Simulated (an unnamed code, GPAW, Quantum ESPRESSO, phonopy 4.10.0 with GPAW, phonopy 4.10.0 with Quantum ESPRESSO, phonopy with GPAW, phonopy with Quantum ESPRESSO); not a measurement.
**Rb3HSe (Pm-3m): modes at Γ in several programs**

Is this structure of Rb3HSe (Pm-3m) stable at the zone centre, and do the programs agree?

Method: DFT PBE, scalar-relativistic, plane waves, JTH PAW pseudopotentials (first level), in Quantum ESPRESSO 7.5.

Most raw output is cut from this account.

The structure was built from a prototype and need not be the compound's stable phase.

## Step 1: Set-up

The structure is cubic, space group Pm-3m (No. 221). The conventional cell has a = 6.650 Å, b = 6.650 Å, c = 6.650 Å, α = 90.00°, β = 90.00°, γ = 90.00°. Nearest to H lie 12 Rb at 4.70 Å. Se has 6 Rb at 3.33 Å nearest. Nearest to Rb lie 2 Se at 3.33 Å. Farther neighbours and most contacts between anions are not listed.

## Step 2: A probe with smearing

A cheap run with smearing and empty bands tells whether the crystal has a gap, which sets the smearing width and the k meshes later on.

This step: DFT PBE, scalar-relativistic, plane waves, PAW; PAW set soft_1 (unnamed code).

File input.yaml:

```yaml
crystal:
  lattice:
    - [6.65, 0.0, 0.0]
    - [0.0, 6.65, 0.0]
    - [0.0, 0.0, 6.65]
  atoms:
    - { symbol: H, position: [0.0, 0.0, 0.0] }
    - { symbol: Se, position: [0.5, 0.5, 0.5] }
    - { symbol: Rb, position: [0.5, 0.5, 0.0] }
    - { symbol: Rb, position: [0.5, 0.0, 0.5] }
    - { symbol: Rb, position: [0.0, 0.5, 0.5] }
kpoints:
  mp_grid: { grid: [4, 4, 4] }
hamiltonian:
  xc: pbe
  pseudopotentials: { kind: paw, paw: { folder: soft_1 } }
scf:
  occupations: { method: gaussian, width: 0.1 }
output:
  forces: true
  stress: true
  eigenvalues: true
```

Launch:

```bash
$ dft run input.yaml --threads 4 --pin off --max-ram 9216MiB --backend cpu --events-out ev --progress --plain --runs-dir out
```

Run time: 1.2 s. Hardware: 4 threads of Arm Neoverse V2, shared host; peak memory 0.55 GiB.

Worked out from the results:

```yaml
pressure: -0.3759 GPa
gap_on_the_k_mesh: 1.744 eV
volume_per_atom: 58.82 Å³
```

A gap of 1.7 eV opens on this mesh, so the crystal is taken as an insulator; the start stands at -0.38 GPa.

## Step 3: Relaxing the cell, Quantum ESPRESSO PBE

A level has its own equilibrium cell, which is sought here; levels that aren't relaxed below take the first one's cell. Plane waves with JTH PAW potentials: the basis doesn't move with the atoms and converges with the cutoff.

This step: DFT PBE, scalar-relativistic, plane waves, JTH PAW pseudopotentials (Quantum ESPRESSO 7.5).

File relax.py:

```python
import os
import numpy as np
from ase.io import read, write
from ase.calculators.espresso import Espresso, EspressoProfile
from ase.constraints import FixSymmetry
from ase.optimize import BFGS
from ase.filters import FrechetCellFilter

def calculator(label):
    return Espresso(profile=EspressoProfile(command='mpirun -n 4 pw.x -nk 4', pseudo_dir=os.path.abspath('pseudo')), directory=label,
                    pseudopotentials={'H': 'H.upf', 'Se': 'Se.upf', 'Rb': 'Rb.upf'}, kpts=(4, 4, 4),
                    input_data=dict(ecutwfc=54.0, ecutrho=270.0, occupations='smearing', smearing='gaussian', degauss=0.002, conv_thr=1e-10,
                                    mixing_beta=0.7, electron_maxstep=200, tprnfor=True, tstress=True, disk_io='none'))

atoms = read('POSCAR')
atoms.set_constraint(FixSymmetry(atoms, symprec=1e-3))
atoms.calc = calculator('relax')
opt = BFGS(FrechetCellFilter(atoms), trajectory='relax.traj')
if not opt.run(fmax=0.002, steps=80):
    raise RuntimeError('relaxation not converged')
print('cell', atoms.cell.cellpar().round(4), 'volume per atom', round(atoms.get_volume() / len(atoms), 4))
```

File POSCAR:

```
H  Se Rb
 1.0000000000000000
     6.6500000000000004    0.0000000000000000    0.0000000000000000
     0.0000000000000000    6.6500000000000004    0.0000000000000000
     0.0000000000000000    0.0000000000000000    6.6500000000000004
 H   Se  Rb 
   1   1   3
Direct
  0.0000000000000000  0.0000000000000000  0.0000000000000000
  0.5000000000000000  0.5000000000000000  0.5000000000000000
  0.5000000000000000  0.5000000000000000  0.0000000000000000
  0.5000000000000000  0.0000000000000000  0.5000000000000000
  0.0000000000000000  0.5000000000000000  0.5000000000000000
```

Launch:

```bash
$ python relax.py
```

Step by step:

```
step  energy less that of the first step (eV)  volume (Å³)
   1                                   0.0000       294.08
   2                                  -0.0007       293.84
   3                                  -0.0112       284.68
   4                                  -0.0112       284.36
```

```
conventional cell, symmetrised  before  after  change
                         a (Å)   6.650  6.576  -1.1 %
                         b (Å)   6.650  6.576  -1.1 %
                         c (Å)   6.650  6.576  -1.1 %
              volume (Å³/atom)   58.82  56.87  -3.3 %
```

The relaxed structure:

```xyz
5
Lattice="6.5759 0.0000 0.0000 0.0000 6.5759 0.0000 0.0000 0.0000 6.5759" Properties=species:S:1:pos:R:3 pbc="T T T"
H     0.0000    0.0000    0.0000
Se    3.2880    3.2880    3.2880
Rb    3.2880    3.2880    0.0000
Rb    3.2880    0.0000    3.2880
Rb    0.0000    3.2880    3.2880
```

Numbers from this step:

```yaml
volume_per_atom: 56.87 Å³
```

The cutoff is raised for this step, since the stress converges more slowly than the forces and a low one would shrink the cell.

## Step 4: Forces on displaced atoms, Quantum ESPRESSO PBE (own cell)

At the zone centre all cells move alike, so single atoms of the unit cell are moved, by 0.02 Å along the few directions that symmetry leaves unlike.

File forces.py:

```python
import os
import numpy as np
from ase.io import read, write
from ase.calculators.espresso import Espresso, EspressoProfile
from glob import glob

def calculator(label):
    return Espresso(profile=EspressoProfile(command='mpirun -n 4 pw.x -nk 4', pseudo_dir=os.path.abspath('pseudo')), directory=label,
                    pseudopotentials={'H': 'H.upf', 'Se': 'Se.upf', 'Rb': 'Rb.upf'}, kpts=(4, 4, 4),
                    input_data=dict(ecutwfc=40.0, ecutrho=200.0, occupations='smearing', smearing='gaussian', degauss=0.002, conv_thr=1e-10,
                                    mixing_beta=0.7, electron_maxstep=200, tprnfor=True, tstress=False, disk_io='none'))

forces = []
for name in sorted(glob('POSCAR-*')):
    atoms = read(name, format='vasp')
    atoms.calc = calculator(name.replace('POSCAR', 'disp'))
    forces.append(atoms.get_forces())
    print(name, 'energy', round(atoms.get_potential_energy(), 6), 'eV  largest force', round(float(abs(forces[-1]).max()), 5), 'eV/A', flush=True)
np.save('forces.npy', np.array(forces))
```

File POSCAR:

```
H  Se Rb
 1.0000000000000000
     6.5759236999999970    0.0000000000000000    0.0000000000000000
     0.0000000000000000    6.5759236999999970    0.0000000000000000
     0.0000000000000000    0.0000000000000000    6.5759236999999970
 H   Se  Rb 
   1   1   3
Direct
  0.0000000000000000  0.0000000000000000  0.0000000000000000
  0.4999999999999999  0.4999999999999999  0.4999999999999999
  0.4999999999999999  0.4999999999999999  0.0000000000000000
  0.4999999999999999  0.0000000000000000  0.4999999999999999
  0.0000000000000000  0.4999999999999999  0.4999999999999999
```

File displace.py:

```python
import phonopy
from phonopy.interface.calculator import read_crystal_structure, write_supercells_with_displacements

cell, info = read_crystal_structure('POSCAR', interface_mode='vasp')
ph = phonopy.Phonopy(cell, supercell_matrix=[1, 1, 1], primitive_matrix='P')
ph.generate_displacements(distance=0.02)
write_supercells_with_displacements('vasp', ph.supercell, ph.supercells_with_displacements)
ph.save('phonopy_disp.yaml')
print(len(ph.supercells_with_displacements), 'displaced supercells of', len(ph.supercell), 'atoms')
```

Launch:

```bash
$ python displace.py
$ python forces.py
```

The largest force components lie between 0.0054 and 0.054 eV/Å. The forces are taken at 40 Ry, well under the cutoff of the relaxation, so they carry a larger basis error.

## Step 5: Force constants by phonopy, Quantum ESPRESSO PBE (own cell)

Forces over shifts give the constants, symmetry fills in the rest, and the drift of the forces is removed so that the acoustic modes vanish at Γ.

File phonons.py:

```python
import numpy as np
import phonopy

ph = phonopy.load('phonopy_disp.yaml', produce_fc=False, is_nac=False)
f = np.load('forces.npy')
ph.forces = f - f.mean(axis=1, keepdims=True)
ph.produce_force_constants()
ph.symmetrize_force_constants()
ph.run_qpoints([[0, 0, 0]])
print('THz', np.round(ph.qpoints.frequencies[0], 3))
ph.set_irreps([0, 0, 0], degeneracy_tolerance=0.05)
ph.show_irreps()
```

Launch:

```bash
$ python phonons.py
```

Worked out from the results:

```yaml
highest_optical_zone_centre_mode_no_lo_to_term: 133.8 cm⁻¹
lowest_optical_zone_centre_mode: -221.0 cm⁻¹
```

No LO-TO term; unit eigenvectors of the mass-weighted matrix. Modes at Γ, with each element's share of the kinetic energy (negative means imaginary):

```
mode  frequency (cm⁻¹)  symmetry  H %  Se %  Rb %
   1            -221.0       T1u   94     1     5
   2            -221.0       T1u   94     1     5
   3            -221.0       T1u   94     1     5
   4             -10.8       T2u    0     0   100
   5             -10.8       T2u    0     0   100
   6             -10.8       T2u    0     0   100
   7               0.0       T1u    0    23    76
   8               0.0       T1u    0    23    76
   9               0.0       T1u    0    23    76
  10              73.9       T1u    6    27    67
  11              73.9       T1u    6    27    67
  12              73.9       T1u    6    27    67
  13             133.8       T1u    0    48    52
  14             133.8       T1u    0    48    52
  15             133.8       T1u    0    48    52
```

Displacements in mode 3 (-221.0 cm⁻¹), the largest set to 1:
```
H1   0.00  1.00  0.00
Se2  0.00  0.01  0.00
Rb3  0.00 -0.02  0.00
Rb4  0.00  0.01  0.00
Rb5  0.00 -0.02  0.00
```

Displacements in mode 14 (133.8 cm⁻¹), the largest set to 1:
```
H1   0.02  0.14  0.18
Se2 -0.13 -0.80 -1.00
Rb3  0.00 -0.03  1.00
Rb4  0.00  0.80 -0.04
Rb5  0.13 -0.03 -0.04
```

The lowest optical mode at Γ is imaginary, 221i cm⁻¹.

## Step 6: The level's own cell, GPAW PBE

A level has its own equilibrium cell, which is sought here; levels that aren't relaxed below take the first one's cell. Plane waves don't move with the atoms and converge with the cutoff; the PAW setups add fixed atomic parts.

This step: DFT PBE, scalar-relativistic, plane waves, GPAW PAW setups (GPAW 26.7.0).

File relax.py:

```python
import os
import numpy as np
from ase.io import read, write
from gpaw import GPAW, PW, FermiDirac
from ase.constraints import FixSymmetry
from ase.optimize import BFGS
from ase.filters import FrechetCellFilter

def calculator(label):
    return GPAW(mode=PW(850), xc='PBE', kpts={'size': (4, 4, 4), 'gamma': True}, occupations=FermiDirac(0.01),
                convergence={'forces': 1e-4, 'density': 1e-7}, maxiter=200, txt=label + '.txt')

atoms = read('POSCAR')
atoms.set_constraint(FixSymmetry(atoms, symprec=1e-3))
atoms.calc = calculator('relax')
opt = BFGS(FrechetCellFilter(atoms), trajectory='relax.traj')
if not opt.run(fmax=0.002, steps=80):
    raise RuntimeError('relaxation not converged')
print('cell', atoms.cell.cellpar().round(4), 'volume per atom', round(atoms.get_volume() / len(atoms), 4))
```

POSCAR is that of step 4.

Launch:

```bash
$ mpirun -n 4 gpaw python relax.py
```

Relaxation path:

```
step  energy less that of the first step (eV)  volume (Å³)
   1                                   0.0000       284.36
   2                                  -0.0001       284.27
   3                                  -0.0011       280.75
```

```
conventional cell, symmetrised  before  after  change
                         a (Å)   6.576  6.548  -0.4 %
                         b (Å)   6.576  6.548  -0.4 %
                         c (Å)   6.576  6.548  -0.4 %
              volume (Å³/atom)   56.87  56.15  -1.3 %
```

The relaxed structure:

```
H Se Rb
1.0
     6.54799    0.00000    0.00000
     0.00000    6.54799    0.00000
     0.00000    0.00000    6.54799
H Se Rb
1 1 3
Direct
  0.00000 0.00000 0.00000
  0.50000 0.50000 0.50000
  0.50000 0.50000 0.00000
  0.50000 0.00000 0.50000
  0.00000 0.50000 0.50000
```

Worked out from the results:

* volume per atom: 56.15 Å³

Its volume is 1.3 % below that of the first level. The cutoff is raised for this step, since the stress converges more slowly than the forces and a low one would shrink the cell.

## Step 7: Forces on displaced atoms, GPAW PBE (own cell)

File forces.py:

```python
import os
import numpy as np
from ase.io import read, write
from gpaw import GPAW, PW, FermiDirac
from glob import glob
from ase.parallel import parprint, world

def calculator(label):
    return GPAW(mode=PW(650), xc='PBE', kpts={'size': (4, 4, 4), 'gamma': True}, occupations=FermiDirac(0.01),
                convergence={'forces': 1e-4, 'density': 1e-7}, maxiter=200, txt=label + '.txt')

forces = []
for name in sorted(glob('POSCAR-*')):
    atoms = read(name, format='vasp')
    atoms.calc = calculator(name.replace('POSCAR', 'disp'))
    forces.append(atoms.get_forces())
    parprint(name, 'energy', round(atoms.get_potential_energy(), 6), 'eV  largest force', round(float(abs(forces[-1]).max()), 5), 'eV/A', flush=True)
if world.rank == 0:
    np.save('forces.npy', np.array(forces))
```

File POSCAR:

```
H  Se Rb
 1.0000000000000000
     6.5479889999999976    0.0000000000000000    0.0000000000000000
     0.0000000000000000    6.5479889999999976    0.0000000000000000
     0.0000000000000000    0.0000000000000000    6.5479889999999976
 H   Se  Rb 
   1   1   3
Direct
  0.0000000000000000  0.0000000000000000  0.0000000000000000
  0.5000000000000000  0.5000000000000000  0.5000000000000000
  0.5000000000000000  0.5000000000000000  0.0000000000000000
  0.5000000000000000  0.0000000000000000  0.5000000000000000
  0.0000000000000000  0.5000000000000000  0.5000000000000000
```

displace.py is that of step 4.

Launch:

```bash
$ python displace.py
$ mpirun -n 4 gpaw python forces.py
```

Worked out from the results:

| Item | Value |
| --- | --- |
| net force left over, by displaced cell | 0, 1.00e-5, 0 eV/Å |

The largest force components lie between 0.0054 and 0.054 eV/Å. The forces are taken at 650 eV, well under the cutoff of the relaxation, so they carry a larger basis error.

## Step 8: From forces to phonons, GPAW PBE (own cell)

phonons.py is that of step 5.

Launch:

```bash
$ python phonons.py
```

Worked out from the results:

```yaml
highest_optical_zone_centre_mode_no_lo_to_term: 134.5 cm⁻¹
lowest_optical_zone_centre_mode: -221.7 cm⁻¹
```

No LO-TO term; unit eigenvectors of the mass-weighted matrix. Modes at Γ, with each element's share of the kinetic energy (negative means imaginary):

```
mode  frequency (cm⁻¹)  symmetry  H %  Se %  Rb %
   1            -221.7       T1u   93     2     5
   2            -221.7       T1u   93     2     5
   3            -221.7       T1u   93     2     5
   4             -20.8       T2u    0     0   100
   5             -20.8       T2u    0     0   100
   6             -20.8       T2u    0     0   100
   7               0.0       T1u    0    23    76
   8               0.0       T1u    0    23    76
   9               0.0       T1u    0    23    76
  10              73.8       T1u    7    29    65
  11              73.8       T1u    7    28    65
  12              73.8       T1u    7    28    65
  13             134.5       T1u    0    47    53
  14             134.5       T1u    0    47    53
  15             134.5       T1u    0    47    53
```

The highest optical mode goes from 133.8 cm⁻¹ in the first level to 134.5 cm⁻¹, in a cell 1.3 % smaller.

## Step 9: Side by side: Quantum ESPRESSO PBE JTH PAW 40 (own cell) and GPAW PBE 650 (own cell)

Both runs label their modes, so like is set beside like.

Worked out from the results:

```yaml
root_mean_square_difference: 5.03 cm⁻¹
largest_difference: 10.01 cm⁻¹
```

Optical modes, paired by symmetry label. Frequencies side by side, by row:

```
q (reciprocal lattice)  mode  Quantum ESPRESSO PBE JTH PAW 40 (own cell) (cm⁻¹)  GPAW PBE 650 (own cell) (cm⁻¹)
                 0 0 0     1                                               -221                          -221.7
                 0 0 0     2                                               -221                          -221.7
                 0 0 0     3                                               -221                          -221.7
                 0 0 0     4                                             -10.82                          -20.83
                 0 0 0     5                                             -10.82                          -20.83
                 0 0 0     6                                             -10.82                          -20.83
                 0 0 0    10                                              73.94                           73.85
                 0 0 0    11                                              73.94                           73.85
                 0 0 0    12                                              73.94                           73.85
                 0 0 0    13                                              133.8                           134.5
                 0 0 0    14                                              133.8                           134.5
                 0 0 0    15                                              133.8                           134.5
```

The largest difference on the solved modes is 10.0 cm⁻¹, 4.5 % of the first level's largest frequency in size, on a mode that goes from 11i to 21i cm⁻¹.

(Continued in part 2 of 2.)

[Host names and launcher messages were left out of these logs when they were recorded.]

[Logs are printed without paths, hosts, clocks, repeated set-up lines and the standing remarks that a program may print on its own settings, such as how far it seeks lower states.]

[Hosts, paths, dates, database ids (printed as entryN), source tags and the programs' standing remarks are cut or masked in the printed files.]
